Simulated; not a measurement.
# Br on Ti(0001): change of the work function, part 3 of 5

Wanted: Δφ(θ) for Br/Ti(0001), starting from the top site.

Plane-wave DFT, PBE, built-in PAW (the session's first sound run).

So far, work function, upper face (eV): step 2 (the clean slab) 4.37; step 3 (37 atoms, coverage 0.111 ML, cell 3x3) 4.54.

**4. Adsorbate added, k-mesh 6×6×1, coverage 0.25 ML**

System of this step: Br/Ti(0001). The cell holds 17 atoms: 16 Ti and 1 Br. Cell: a = 5.900 Å, b = 5.900 Å, c = 27.861 Å, α = 90.0°, β = 90.0°, γ = 60.0°. Vacuum lies along c.

Another coverage, to see how the dipoles act on each other as their distance changes.

Input file input.yaml:

```yaml
crystal:
  lattice:
    - [5.9, 0.0, 0.0]
    - [2.95, 5.1095498824, 0.0]
    - [0.0, 0.0, 27.8612786787]
  atoms:
    - { symbol: Ti, position: [0.3333333333, 0.3333333333, 0.3230289645] }
    - { symbol: Ti, position: [0.0, 0.0, 0.407099047] }
    - { symbol: Ti, position: [0.3333333333, 0.3333333333, 0.4936099298] }
    - { symbol: Ti, position: [0.0, 0.0, 0.5714482405] }
    - { symbol: Ti, position: [0.3333333333, 0.8333333333, 0.3230289645] }
    - { symbol: Ti, position: [0.0, 0.5, 0.407099047] }
    - { symbol: Ti, position: [0.3333333333, 0.8333333333, 0.4936099298] }
    - { symbol: Ti, position: [0.0, 0.5, 0.5714482405] }
    - { symbol: Ti, position: [0.8333333333, 0.3333333333, 0.3230289645] }
    - { symbol: Ti, position: [0.5, 0.0, 0.407099047] }
    - { symbol: Ti, position: [0.8333333333, 0.3333333333, 0.4936099298] }
    - { symbol: Ti, position: [0.5, 0.0, 0.5714482405] }
    - { symbol: Ti, position: [0.8333333333, 0.8333333333, 0.3230289645] }
    - { symbol: Ti, position: [0.5, 0.5, 0.407099047] }
    - { symbol: Ti, position: [0.8333333333, 0.8333333333, 0.4936099298] }
    - { symbol: Ti, position: [0.5, 0.5, 0.5714482405] }
    - { symbol: Br, position: [0.0, 0.0, 0.6769710355] }
kpoints:
  mp_grid: { grid: [6, 6, 1] }
hamiltonian:
  xc: pbe
scf:
  occupations: { method: fermi_dirac, width: 0.1 }
  convergence: { dr2_threshold: 1.0e-08 }
efield:
  axis: 3
  dipole_correction: true
  ramp_position: 0.97
  ramp_width: 0.06
relax:
  f_tol: 0.02
  max_steps: 60
  constraints: [{ sites: [0, 1, 4, 5, 8, 9, 12, 13] }]
output:
  bader: true
  dos: { projected: true, e_range: [-8, 4] }
  write_potential: true
  write_density: true
  volumetric_format: npy
  elf: true
```

Run with:

```bash
dft run input.yaml --threads 4 --pin off --max-ram 12288MiB --backend cpu --events-out ev --progress --plain --runs-dir out
```

Numbers of over 12 decimals in the logs are rounded to 6 here.

What it wrote:

```text
[...]
Crystal: 17 atoms, lattice volume = 839.916 Å³
Basis set: ecut = 420 eV, 16317 PW (Γ), exchange–correlation on 80×80×384 points (8 copies of the dense FFT grid, shifted against one another)
Bands: 120, of which v1, the nominal top of the filled ones, is band 100 counted from 1 (99 counted from 0)
Symmetry: 6 space group operations
[...]
k-points: 7 of 36 (time reversal used)
[...]
SCF iter   1: F=—  HF=-42772.395651 eV  |F-HF|=—  |Δ(HF+E_count)|=         —  Δρ=9.14e-3  dr2=1.38e1  ethr=1.77e-3  p=-0.257 e·Å  D=-5.55e-2 V/Å  ΔV_dip=1.55 eV  dr2_dipole=5.09e0  V_vac-E_F(+/−)=5.56/4.01 eV  ⟨swp⟩=9.6  Hψ=4168  notcnv=0
[...]
SCF iter  10: F=-42772.256431 eV  HF=-42772.256431 eV  |F-HF|=6.32e-9  |Δ(HF+E_count)|=   4.07e-8  Δρ=5.86e-7  dr2=5.41e-9  ethr=5.03e-12  p=-0.222 e·Å  D=-4.79e-2 V/Å  ΔV_dip=1.33 eV  dr2_dipole=1.36e-9  V_vac-E_F(+/−)=5.74/4.41 eV  ⟨swp⟩=15.1  Hψ=7556  notcnv=0
SCF 1 converged in 10 iterations: F = -42772.256431 eV  dr2 = 5.41e-9
[...]
relax step   1: F+E_penalty+E_count = -42772.25643119 eV  Δ(F+E_penalty+E_count) = +0.000e0 eV  max|allowed force component| = 1.804e0 eV/Å  Δτ_max = 0.0000 Å  (10 SCF iters, accepted)
[...]
SCF iter  11: F=-42772.644206 eV  HF=-42772.644206 eV  |F-HF|=3.09e-9  |Δ(HF+E_count)|=   1.27e-8  Δρ=2.68e-7  dr2=1.40e-9  ethr=5.03e-12  p=-0.124 e·Å  D=-2.66e-2 V/Å  ΔV_dip=0.74 eV  dr2_dipole=2.83e-10  V_vac-E_F(+/−)=5.15/4.41 eV  ⟨swp⟩=11.6  Hψ=6826  notcnv=0
SCF 2 converged in 11 iterations: F = -42772.644206 eV  dr2 = 1.40e-9
relax step   2: F+E_penalty+E_count = -42772.64420612 eV  Δ(F+E_penalty+E_count) = -3.878e-1 eV  max|allowed force component| = 1.576e0 eV/Å  Δτ_max = 0.1947 Å  (11 SCF iters, accepted)
[...]
SCF iter  10: F=-42772.941015 eV  HF=-42772.941015 eV  |F-HF|=9.62e-9  |Δ(HF+E_count)|=   3.68e-8  Δρ=4.57e-7  dr2=4.03e-9  ethr=5.03e-12  p=-0.001 e·Å  D=-1.36e-4 V/Å  ΔV_dip=0.00 eV  dr2_dipole=9.29e-10  V_vac-E_F(+/−)=4.41/4.41 eV  ⟨swp⟩=11.9  Hψ=6797  notcnv=0
SCF 3 converged in 10 iterations: F = -42772.941015 eV  dr2 = 4.03e-9
relax step   3: F+E_penalty+E_count = -42772.94101477 eV  Δ(F+E_penalty+E_count) = -2.968e-1 eV  max|allowed force component| = 5.116e-1 eV/Å  Δτ_max = 0.1950 Å  (10 SCF iters, accepted)
[...]
relax step   4: F+E_penalty+E_count = -42772.94027318 eV  Δ(F+E_penalty+E_count) = +7.416e-4 eV  max|allowed force component| = 2.069e-1 eV/Å  Δτ_max = 0.1397 Å  (11 SCF iters, rejected (line search))
[...]
relax step   5: F+E_penalty+E_count = -42772.97614263 eV  Δ(F+E_penalty+E_count) = -3.513e-2 eV  max|allowed force component| = 1.954e-1 eV/Å  Δτ_max = 0.0699 Å  (11 SCF iters, accepted)
[...]
relax step   6: F+E_penalty+E_count = -42772.98525985 eV  Δ(F+E_penalty+E_count) = -9.117e-3 eV  max|allowed force component| = 6.710e-2 eV/Å  Δτ_max = 0.0535 Å  (9 SCF iters, accepted)
[...]
relax step   7: F+E_penalty+E_count = -42772.98564013 eV  Δ(F+E_penalty+E_count) = -3.803e-4 eV  max|allowed force component| = 2.281e-2 eV/Å  Δτ_max = 0.0130 Å  (8 SCF iters, accepted)
SCF iter   1: F=—  HF=-42772.985265 eV  |F-HF|=—  |Δ(HF+E_count)|=         —  Δρ=1.63e-4  dr2=9.96e-4  ethr=1.22e-5  p=-0.049 e·Å  D=-1.06e-2 V/Å  ΔV_dip=0.30 eV  dr2_dipole=4.62e-5  V_vac-E_F(+/−)=4.71/4.42 eV  ⟨swp⟩=1.6  Hψ=1057  notcnv=0
[...]
SCF iter   6: F=-42772.985679 eV  HF=-42772.985679 eV  |F-HF|=1.93e-8  |Δ(HF+E_count)|=   5.36e-8  Δρ=5.75e-7  dr2=3.12e-9  ethr=5.03e-12  p=-0.050 e·Å  D=-1.07e-2 V/Å  ΔV_dip=0.30 eV  dr2_dipole=7.21e-11  V_vac-E_F(+/−)=4.71/4.42 eV  ⟨swp⟩=11.4  Hψ=6389  notcnv=0
SCF 8 converged in 6 iterations: F = -42772.985679 eV  dr2 = 3.12e-9
relax step   8: F+E_penalty+E_count = -42772.98567899 eV  Δ(F+E_penalty+E_count) = -3.886e-5 eV  max|allowed force component| = 1.910e-3 eV/Å  Δτ_max = 0.0043 Å  (6 SCF iters, accepted)
[...]
WARN: The output density's exchange-correlation potential varies sharply where the density is thin. Do not read a vacuum level from v_tot or v_xc, or from such a field of the output density. On a cell that repeats whose density bears no net charge and no dipole along the vacuum's axis use v_es (v_loc + v_h of the components); under efield.dipole_correction with no amplitude use v_es + v_field, which holds any externa [...]
SCF converged after 6 iterations
Free energy (F): -42772.985679 eV
[...]
Internal energy: -42771.979317 eV  (E = F + TS)
E sigma→0 (E₀):  -42772.482498 eV
Entropy (-TS):   -1.006362 eV (-59.198 meV/atom)
Fermi energy:    1.814959 eV
Dipole field:    D = -0.010673 V/Å  (p = -0.049540 e·Å, saw-weighted, corrected)
Work function:   Φ+ = 4.7131 eV   Φ− = 4.4157 eV
[...]
--- Forces (eV/Å), atoms counted from 1 ---
  atom   1  Ti    -0.00000000     0.00000000     0.58676690
  atom   2  Ti     0.00000000    -0.00000000    -0.30826036
  atom   3  Ti    -0.00000000     0.00000000    -0.00004201
  atom   4  Ti    -0.00000000     0.00000000     0.00127120
  atom   5  Ti     0.01379490    -0.00796449     0.58946679
  atom   6  Ti    -0.05934286     0.03426162    -0.68202615
  atom   7  Ti    -0.00057171     0.00033008     0.00011609
  atom   8  Ti    -0.00082774     0.00047789    -0.00016994
  atom   9  Ti     0.00000000     0.01592897     0.58946679
  atom  10  Ti    -0.00000000    -0.06852323    -0.68202615
  atom  11  Ti    -0.00000000    -0.00066016     0.00011609
  atom  12  Ti     0.00000000    -0.00095579    -0.00016994
  atom  13  Ti    -0.01379490    -0.00796449     0.58946679
  atom  14  Ti     0.05934286     0.03426162    -0.68202615
  atom  15  Ti     0.00057171     0.00033008     0.00011609
  atom  16  Ti     0.00082774     0.00047789    -0.00016994
  atom  17  Br     0.00000000     0.00000000    -0.00191011
  max |Σ_I F_I| component: 1.40e-5 eV/Å
--- Band table (eV; the first three rows and the last of 7) ---
  k-point 0: bands = [... 96 lower, 1.9944, 2.0050, 2.2399, 2.2715, 2.3973, 2.3973, 2.4367, 2.4367, ... 16 higher]
  k-point 1: bands = [... 96 lower, 1.9647, 1.9665, 2.0404, 2.1756, 2.2084, 2.2379, 2.3186, 2.3459, ... 16 higher]
  k-point 2: bands = [... 96 lower, 1.7157, 1.7862, 1.8394, 1.8532, 1.9434, 1.9533, 2.0154, 2.0655, ... 16 higher]
  k-point 6: bands = [... 96 lower, 1.4433, 1.4703, 1.4752, 1.4959, 1.5213, 1.6569, 1.7677, 1.7835, ... 16 higher]
--- Relaxed structure (8 steps of the walk, 7 accepted, 0 SCFs on fresh bases) ---
  F+E_penalty+E_count = -42772.98567899 eV   max|allowed force component| = 1.910e-3 eV/Å
  atoms:
    - { symbol: Ti, position: [0.333333, 0.333333, 0.323029] }
    - { symbol: Ti, position: [0, 0, 0.407099] }
    - { symbol: Ti, position: [0.333333, 0.333333, 0.490521] }
    - { symbol: Ti, position: [0, 0, 0.582185] }
    - { symbol: Ti, position: [0.333333, 0.833333, 0.323029] }
    - { symbol: Ti, position: [2.7755575615628914e-17, 0.500000, 0.407099] }
    - { symbol: Ti, position: [0.328145, 0.835928, 0.493634] }
    - { symbol: Ti, position: [0.00889711, 0.495551, 0.569509] }
    - { symbol: Ti, position: [0.833333, 0.333333, 0.323029] }
    - { symbol: Ti, position: [0.5, 0, 0.407099] }
    - { symbol: Ti, position: [0.835928, 0.328145, 0.493634] }
    - { symbol: Ti, position: [0.495551, 0.00889711, 0.569509] }
    - { symbol: Ti, position: [0.833333, 0.833333, 0.323029] }
    - { symbol: Ti, position: [0.500000, 0.500000, 0.407099] }
    - { symbol: Ti, position: [0.835928, 0.835928, 0.493634] }
    - { symbol: Ti, position: [0.495551, 0.495551, 0.569509] }
    - { symbol: Br, position: [0, 0, 0.667762] }
--- Bader charges: 17 sites ---
  site symbol  charge [e]  shift [e] shared [e]
     0     Ti     -0.0599     0.0000    -0.0599
     1     Ti      0.0503     0.0000     0.0503
     2     Ti      0.1101     0.0000     0.1058
     3     Ti      0.3957     0.0003     0.3957
     4     Ti     -0.0573     0.0000    -0.0573
     5     Ti      0.0550     0.0000     0.0550
     6     Ti      0.1607     0.0000     0.1607
     7     Ti     -0.1215     0.0000    -0.1251
     8     Ti     -0.0573     0.0000    -0.0573
     9     Ti      0.0550     0.0000     0.0550
    10     Ti      0.1607     0.0000     0.1607
    11     Ti     -0.1215     0.0000    -0.1251
    12     Ti     -0.0573     0.0000    -0.0573
    13     Ti      0.0548     0.0000     0.0548
    14     Ti      0.1608     0.0000     0.1608
    15     Ti     -0.1214     0.0000    -0.1251
    16     Br     -0.5916     0.0003    -0.5916
  maxima off the nuclei: 1, with 0.0152 electrons
  on the straight line to a nucleus their density falls by 1.3e-4 of itself; PAW files or a low cutoff
  can make one that falls by little (a run on other files and one at a higher cutoff tell): if they did, read the shared
  charge, to which what the maxima have on the atom's side is counted
  estimated error of the sums over rays = 8.7e-4 e
```

It took 3.8 min on 4 threads of Arm Neoverse V1, shared host; peak memory 2.4 GiB; 15 min of CPU time.

The steps of the relaxation:

```
step  energy less that of the first step (eV)  largest force component (eV/Å)
   1                                   0.0000                          1.8039
   2                                  -0.3878                          1.5761
   3                                  -0.6846                          0.5116
   4                                  -0.6838                          0.2069
   5                                  -0.7197                          0.1954
   6                                  -0.7288                          0.0671
   7                                  -0.7292                          0.0228
   8                                  -0.7292                          0.0019
```

Relaxation step 4 was tried and not accepted.

The run keeps the 6 symmetry operations that it works with, so distortions that break them were not tested.

The atoms that moved most (Å):

```
atom      dx      dy      dz  length
 Ti4   0.000   0.000   0.299   0.299
Br17   0.000   0.000  -0.257   0.257
 Ti3   0.000   0.000  -0.086   0.086
 Ti8   0.039  -0.023  -0.054   0.071
Ti16  -0.039  -0.023  -0.054   0.071
Ti12   0.000   0.045  -0.054   0.071
Ti11   0.000  -0.027   0.001   0.027
Ti15   0.023   0.013   0.001   0.027
```

Final coordinates:

```cif
data_structure
_symmetry_space_group_name_H-M 'P 1'
_symmetry_Int_Tables_number 1
_cell_length_a 5.9000
_cell_length_b 5.9000
_cell_length_c 27.8613
_cell_angle_alpha 90.000
_cell_angle_beta 90.000
_cell_angle_gamma 60.000
_cell_volume 839.92
loop_
_atom_site_label
_atom_site_type_symbol
_atom_site_fract_x
_atom_site_fract_y
_atom_site_fract_z
_atom_site_occupancy
Ti1 Ti 0.33333 0.33333 0.32303 1
Ti2 Ti 0.00000 0.00000 0.40710 1
Ti3 Ti 0.33333 0.33333 0.49052 1
Ti4 Ti 0.00000 0.00000 0.58218 1
Ti5 Ti 0.33333 0.83333 0.32303 1
Ti6 Ti 0.00000 0.50000 0.40710 1
Ti7 Ti 0.32814 0.83593 0.49363 1
Ti8 Ti 0.00890 0.49555 0.56951 1
Ti9 Ti 0.83333 0.33333 0.32303 1
Ti10 Ti 0.50000 0.00000 0.40710 1
Ti11 Ti 0.83593 0.32814 0.49363 1
Ti12 Ti 0.49555 0.00890 0.56951 1
Ti13 Ti 0.83333 0.83333 0.32303 1
Ti14 Ti 0.50000 0.50000 0.40710 1
Ti15 Ti 0.83593 0.83593 0.49363 1
Ti16 Ti 0.49555 0.49555 0.56951 1
Br17 Br 0.00000 0.00000 0.66776 1
```

Numbers from this step:

- energy at zero smearing: -42772.4825 eV
- work function, upper face: 4.713 eV
- work function, lower face: 4.416 eV
- dipole along the normal: -0.04954 e·Å
- step between the vacuum levels: 0.2974 eV

The density of states has structure finer than the step of the table below, so its rows give means over 0.2 eV, whole bins alone (the curve runs from -8 to 0.78 eV). Peaks (eV: height): -0.99: 44.5, -0.84: 46.6, -0.75: 66.4, -0.66: 59.5, 0.15: 45.0, 0.39: 54.1, 0.69: 60.2.

Density of states against energy, zero at the Fermi level; means over each step:

```
energy (eV)  density of states (states/eV a cell)
       -6.0                                     0
       -5.8                                0.0660
       -5.6                                  1.05
       -5.4                                  1.09
       -5.2                                  1.23
       -5.0                                  1.23
       -4.8                                  2.34
       -4.6                                  4.03
       -4.4                                  3.96
       -4.2                                  3.74
       -4.0                                  4.43
       -3.8                                  6.87
       -3.6                                  7.42
       -3.4                                  17.0
       -3.2                                  5.08
       -3.0                                  4.05
       -2.8                                  11.5
       -2.6                                  5.82
       -2.4                                  14.7
       -2.2                                  13.6
       -2.0                                  18.9
       -1.8                                  21.3
       -1.6                                  20.6
       -1.4                                  13.2
       -1.2                                  22.2
       -1.0                                  20.3
       -0.8                                  36.2
       -0.6                                  28.1
       -0.4                                  15.9
       -0.2                                  24.2
        0.0                                  33.5
        0.2                                  33.0
        0.4                                  39.1
        0.6                                  36.6
```

Projected DOS per atom over height of the atomic layer and energy from the Fermi level. Layers: Ti4 Ti4 Ti4 Ti4 Br from below.

Ten even steps from '0' (0.0 states/eV) to '9' (7.7 states/eV), each cell a mean:
```
32220
32130
21110
22110
11110
11110
11110
01110
00000
00000
00009
00002
00001
00001
00000
00000
00000
00000
00000
00000
00000
00000
```
Columns: height of the atomic layer (Å) from 9 to 18.6 (not evenly spaced); rows upwards: energy from the Fermi level (eV) from -7.96 to 0.745.

ELF in the ca plane at fractional y = 0.000, with atoms of Ti and Br within 0.2 Å of it. It is the smooth field of the valence electrons, not physical close to the nuclei.

Ten even steps from '0' (0.00) to '9' (0.88), each cell a mean:
```
66236355246666631653635951289852000000000000
34214652133222331256414898899742000000000000
12321211331121133222103789998631000000000000
11453224531232135432212467776420000000000000
11342113431221133222221123443210000000000000
23312431232112221342101000110000000000000000
55226664135445524666300000000000000000000000
76246136236788626316500000000000000000000000
66236355236667525536400000000000000000000000
34214652133223422564100000000000000000000000
12321212331121222221111112222100000000000000
11453224531232134332221246664310000000000000
11342122431221134322112688987521000000000000
23312431232111232134204899998741000000000000
55226664145444531466625974599852000000000000
76246136247888742731645940079852000000000000
```
Columns run along c (16.0 Å, from fractional 0.34 to 0.91 of the cell), rows up along a (5.9 Å). Atoms in or near the plane, at fractional coordinates: Ti at (0.41, 0.00), Ti at (0.58, 0.00), Ti at (0.41, 0.50), Ti at (0.57, 0.50), Br at (0.67, 0.00).

Valence density in the ca plane at fractional y = 0.000, with atoms of Ti and Br within 0.2 Å of it. It is the smooth field of the valence electrons, not physical close to the nuclei.

Ten steps, logarithmic in the rise over the least value, from '0' (0.00 × 1e0 e/Å³) to '9' (9.70 × 1e0 e/Å³), each cell a mean:
```
22258997322222223799853554454200000000000000
22235764222222222467533455543100000000000000
32222332222333222233212234331000000000000000
32222222222343222222111112210000000000000000
32222222222343222222110000000000000000000000
22224553222232223554210000000000000000000000
22247886322222235887410000000000000000000000
22258997322222237998510000000000000000000000
22258997322222236998510000000000000000000000
22235764222222224675310000000000000000000000
32222332222333222332110000000000000000000000
32222222222343222222111111100000000000000000
32222222222343222222211223321000000000000000
22224553222232222355422344442100000000000000
22247886322222222588743455553100000000000000
22258997322222223799854553354200000000000000
```
Columns run along c (16.0 Å, from fractional 0.34 to 0.91 of the cell), rows up along a (5.9 Å). Atoms in or near the plane, at fractional coordinates: Ti at (0.41, 0.00), Ti at (0.58, 0.00), Ti at (0.41, 0.50), Ti at (0.57, 0.50), Br at (0.67, 0.00).

Electrostatic potential energy in the ca plane at fractional y = 0.000, with atoms of Ti and Br within 0.2 Å of it. With pseudopotentials it is smooth inside the atoms' cores, unlike the true potential.

Ten even steps from '0' (-37 eV) to '9' (6 eV), each cell a mean:
```
99841002689999986200047400007999999999999999
88873225788888888522368731158999999999999999
78887678888666888876789987789999999999999999
68998889987545789888899999999999999999999999
68988888987656888878899999999999999999999999
88875446888777886445789999999999999999999999
89852003789888873001589999999999999999999999
99840001689999861000378999999999999999999999
99841002689999872000479999999999999999999999
88873225788888885223689999999999999999999999
78887678888667888767899999999999999999999999
68998889987545789888899999999999999999999999
68988888987556889887889998899999999999999999
88875446888777888644578863479999999999999999
89852003789888987300157610027999999999999999
99840001689999986100037300006999999999999999
```
Columns run along c (16.0 Å, from fractional 0.34 to 0.91 of the cell; values clipped at the 3rd and 97th percentile), rows up along a (5.9 Å). Atoms in or near the plane, at fractional coordinates: Ti at (0.41, 0.00), Ti at (0.58, 0.00), Ti at (0.41, 0.50), Ti at (0.57, 0.50), Br at (0.67, 0.00).

The relaxation took 8 steps and lowered the energy by 0.73 eV; the largest force on the free atoms ends at 0.0019 eV/Å.

By hand: a sheet of dipoles makes a step −p/(ε₀A) in the electron's potential. With e/ε₀ = 180.95 V·Å, p = -0.04954 e·Å and A = 30.15 Å², that is −180.95 × (-0.04954) / 30.15 = +0.297 eV, and the two vacuum levels of the run differ by +0.297 eV.

The covered face has 4.71 eV, +0.34 eV against the clean one; the bare back face has moved by -0.01 eV, a measure of how thin the slab is.

(Continued in part 4 of 5.)

[Logs are printed without paths, hosts, clocks, repeated set-up lines and the standing remarks that a program may print on its own settings, such as how far it seeks lower states.]

[Hosts, paths, dates, database ids (printed as entryN), source tags and the programs' standing remarks are cut or masked in the printed files.]

[Maps of the electrostatic potential energy from the program leave out the sawtooth potential of an applied field or a dipole correction, so their vacuum need not be flat; planar profiles and work functions include it.]

[The density of states shown here was stored with 400 of the rows of the run's finer table, so its peaks can read low, often by over a quarter, or be missed, and its means over a window can be off by a tenth or more.]
